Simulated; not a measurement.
# HfTe2 monolayer (2H): modes against uniaxial strain along the armchair direction, normal to a, with the width clamped, part 3 of 3

Wanted: the shifts of the zone-centre modes of HfTe2 monolayer (2H) with strain.

DFT LDA, scalar-relativistic, plane waves, PAW; PAW set soft_1.

So far, highest optical mode at the zone centre (no LO-TO term) (cm⁻¹): step 4 (modes at rest) 183; step 6 (strain 1 %) 181.

**7. A member of the series: uniaxial strain of +5 % along the armchair direction, normal to a, with the width clamped**

The cell takes a uniaxial strain of +5 % along the armchair direction, normal to a, with the width clamped. The cell is held, and the atoms relax in it.

Contents of input.yaml:

```yaml
crystal:
  lattice:
    - [3.8019208911, 0.0, 0.0]
    - [-1.9009604455, 3.4571880788, 0.0]
    - [0.0, 0.0, 31.0]
  atoms:
    - { symbol: Hf, position: [0.3359966215, 0.6719932431, 0.3225806452] }
    - { symbol: Te, position: [0.6653350225, 0.3306700451, 0.3809312661] }
    - { symbol: Te, position: [0.6653350225, 0.3306700451, 0.2642300243] }
  periodic: [true, true, false]
kpoints:
  mp_grid: { grid: [12, 12, 1] }
hamiltonian:
  xc: lda
  pseudopotentials: { kind: paw, paw: { folder: soft_1 }, xc_functional: pbe }
scf:
  occupations: { method: gaussian, width: 0.02 }
output:
  forces: true
  stress: true
  eigenvalues: true
relax:
  adjacent_minimum: "off"
  f_tol: 0.001
  max_steps: 60
```

Launch:

```
> dft run input.yaml --threads 4 --pin off --max-ram 16384MiB --backend cpu --events-out ev --progress --plain --runs-dir out
```

Numbers of over 12 decimals in the logs are rounded to 6 here.

Log:

```text
[...]
Crystal: 3 atoms, lattice volume = 407.463 Å³
Basis set: ecut = 420 eV, 8015 PW (Γ)
Bands: 35, of which v1, the nominal top of the filled ones, is band 29 counted from 1 (28 counted from 0)
Symmetry: 4 space group operations
[...]
k-points: 43 of 144 (time reversal used)
[...]
F+E_penalty+E_count = -29133.78830038 eV   max|allowed force component| = 5.084e-4 eV/Å
  cell:  # Å, volume = 407.4626 Å³
    - [3.8019208911, -2.749285469247322e-11, 0.0]
    - [-1.900960445525, 3.457188, 0.0]
    - [0.0, 0.0, 31.0]
  atoms:
    - { symbol: Hf, position: [0.336459, 0.672918, 0.3225806452] }
    - { symbol: Te, position: [0.665104, 0.330208, 0.380764] }
    - { symbol: Te, position: [0.665104, 0.330208, 0.264397] }
[key lines of the parts left out:]
SCF converged after 2 iterations
Free energy (F): -29133.788300 eV
Fermi energy:    -5.578606 eV
P = ½ c Tr σ = -1.9730 N/m
```

Elapsed: 67 s, on 4 threads of Arm Neoverse V2, shared host; peak memory 0.95 GiB.

Step by step:

| step | energy less that of the first step (eV) | largest force component (eV/Å) |
| --- | --- | --- |
| 1 | 0.0000 | 0.0587 |
| 2 | 0.0010 | 0.1267 |
| 3 | -0.0004 | 0.0107 |
| 4 | -0.0004 | 0.0005 |
| 5 | -0.0004 | 0.0005 |

Relaxation step 2 was tried and not accepted.

Forces are held to the 4 operations that the run works with; a distortion that breaks them can't arise in this run.

The relaxed structure:

```
Hf Te
1.0
     3.80192    0.00000    0.00000
    -1.90096    3.45719    0.00000
     0.00000    0.00000   31.00000
Hf Te
1 2
Cartesian
  0.0000 2.3264 10.0000
  1.9010 1.1416 11.8037
  1.9010 1.1416 8.1963
```

Numbers from this step:

```yaml
gap_on_the_k_mesh: 0.1039 eV
area_per_atom: 4.381 Å²
```

The largest force component left is 0.51 meV/Å.

**8. Zone-centre modes of the member: uniaxial strain of +5 % along the armchair direction, normal to a, with the width clamped**

The zone-centre modes follow for uniaxial strain of +5 % along the armchair direction, normal to a, with the width clamped.

input.yaml, the sections that differ from step 7:

```yaml
crystal:
  lattice:
    - [3.8019208911, 0.0, 0.0]
    - [-1.9009604455, 3.4571880788, 0.0]
    - [0.0, 0.0, 31.0]
  atoms:
    - { symbol: Hf, position: [0.3364590283, 0.6729180566, 0.3225806452] }
    - { symbol: Te, position: [0.6651038191, 0.3302076383, 0.3807642497] }
    - { symbol: Te, position: [0.6651038191, 0.3302076383, 0.2643970407] }
  periodic: [true, true, false]
output:
  eigenvalues: true
phonons:
  method: dfpt
# kpoints, hamiltonian, scf: as in step 7
# relax: removed
```

Log:

```text
[...]
Crystal: 3 atoms, lattice volume = 407.463 Å³
Basis set: ecut = 420 eV, 8015 PW (Γ), exchange–correlation on 54×54×432 points (8 copies of the dense FFT grid, shifted against one another)
Bands: 35, of which v1, the nominal top of the filled ones, is band 29 counted from 1 (28 counted from 0)
Symmetry: 4 space group operations
[...]
k-point 2: bands = [... 25 lower, -7.0952, -6.4156, -6.0850, -6.0525, -4.6896, -2.7892, -2.5073, -2.2489, ... 2 higher]
  k-point 42: bands = [... 25 lower, -8.3076, -7.6805, -7.6168, -6.1531, -4.9520, -2.8170, -2.2946, -2.0189, ... 2 higher]
[...]
ASR residual: 2.148e-4 → 0.000e0 eV/Å²; symmetrization residual: 1.061e-5 eV/Å²
[...]
ASR residual per site (eV/Å²): 2.15e-4 1.36e-5 5.41e-5
  Γ frequencies (cm⁻¹): 0.00 0.00 0.00 44.65 56.34 119.73 134.37 158.63 172.98
[...]
[key lines of the parts left out:]
SCF converged after 12 iterations
Free energy (F): -29133.788284 eV
Fermi energy:    -5.578624 eV
```

The job ended after 3 min (4 threads; peak memory 2 GiB; 12 min of CPU time).

Numbers from this step:

```
sum-rule residual before enforcement                    : 2.15e-4 eV/Å²
highest optical mode at the zone centre (no LO-TO term) : 173.0 cm⁻¹
lowest optical zone-centre mode                         : 44.65 cm⁻¹
```

Without the LO-TO term. Patterns of degenerate modes are one choice out of their space. The modes at Γ (shares of kinetic energy by element, %):

| mode | frequency (cm⁻¹) | symmetry | Hf % | Te % |
| --- | --- | --- | --- | --- |
| 1 | 0.0 | acoustic | 41 | 59 |
| 2 | 0.0 | acoustic | 41 | 59 |
| 3 | 0.0 | acoustic | 41 | 59 |
| 4 | 44.6 | A2 | 0 | 100 |
| 5 | 56.3 | B1 | 0 | 100 |
| 6 | 119.7 | B2 | 59 | 41 |
| 7 | 134.4 | A1 | 58 | 42 |
| 8 | 158.6 | A1 | 1 | 99 |
| 9 | 173.0 | B1 | 59 | 41 |

The lowest optical mode is real, 44.6 cm⁻¹, and the highest lies at 173.0 cm⁻¹.

For the highest optical mode at the zone centre (no LO-TO term), step 4 gave 183 cm⁻¹; this run, with strain 5 %, gives 173 cm⁻¹ (-5 %).

**9. The series together**

The members are set side by side, also those not shown above.

Energies are extrapolated to zero smearing, and E0 is that at rest; members with a gap under 0.05 eV are left out; the cell is clamped and the atoms are relaxed; all runs use 12×12×1 k points and Gaussian smearing of 0.02 eV. State of the crystal along the series:

| strain (%) | E - E0 (meV/atom) | gap on mesh (eV) |
| --- | --- | --- |
| 0 | 0 | 0.1095 |
| 1 | 0.8387 | 0.103 |
| 2 | 3.329 | 0.101 |
| 3 | 7.428 | 0.1006 |
| 4 | 13.09 | 0.1017 |
| 5 | 20.24 | 0.1039 |

Optical modes are counted from below at rest and tracked from member to member by their patterns, and modes that stay within 0.3 cm⁻¹ of each other stand once; labels, where given, are those at rest, then, where named, those of the strained cell; members with a gap under 0.05 eV are left out; the cell is clamped and the atoms are relaxed; all runs use 12×12×1 k points and Gaussian smearing of 0.02 eV. Optical modes along the series:

| strain (%) | optical mode 1 E'' to A2 single part (cm⁻¹) | optical mode 2 E'' single part (cm⁻¹) | optical mode 3 E' single part (cm⁻¹) | optical mode 4 E' to A1 single part (cm⁻¹) | optical mode 5 A1' to A1 (cm⁻¹) | optical mode 6 A2'' (cm⁻¹) |
| --- | --- | --- | --- | --- | --- | --- |
| 0 | 59.87 | 59.87 | 124.2 | 124.2 | 160.3 | 183 |
| 1 | 57.12 | 59.95 | 123.4 | 128.8 | 159.9 | 181.2 |
| 2 | 54.33 | 59.56 | 122.6 | 131.6 | 159.5 | 179.3 |
| 3 | 51.35 | 58.82 | 121.7 | 133.2 | 159.2 | 177.2 |
| 4 | 48.15 | 57.74 | 120.7 | 134.1 | 158.9 | 175.1 |
| 5 | 44.65 | 56.34 | 119.7 | 134.4 | 158.6 | 173 |

**10. Summary of results**

```yaml
members: 6
highest_optical_mode_at_the_zone_centre_no_lo_to_term_at_rest: 183.0 cm⁻¹
```

**Reading.** The strain lowers the symmetry: the level at 124.2 cm⁻¹ splits, into 119.7 and 134.4 cm⁻¹ at +5 %. The width is clamped, so the contraction across the strain that a free sheet shows is left out. At strain (%) -3, -2 and -1 the gap on the mesh is under 0.05 eV, where mesh and smearing no longer suit, so these members are left out. These are harmonic frequencies at zero temperature: anharmonic shifts, linewidths and thermal expansion are left out. Spin-orbit coupling is left out, which can matter for the heavy elements here. The starting cell was built on a prototype and not taken from a measurement. The PAW files were made for PBE; the program adapts parts of them to the functional of the run, but their partial waves stay those of PBE, an approximation that was not tested in this session. Only the zone centre was solved, so an instability at another wavevector cannot show here. In a sheet the LO-TO splitting vanishes at the zone centre, so no such term is missing here.

[Logs are printed without paths, hosts, clocks, repeated set-up lines and the standing remarks that a program may print on its own settings, such as how far it seeks lower states.]

[Hosts, paths, dates, database ids (printed as entryN), source tags and the programs' standing remarks are cut or masked in the printed files.]
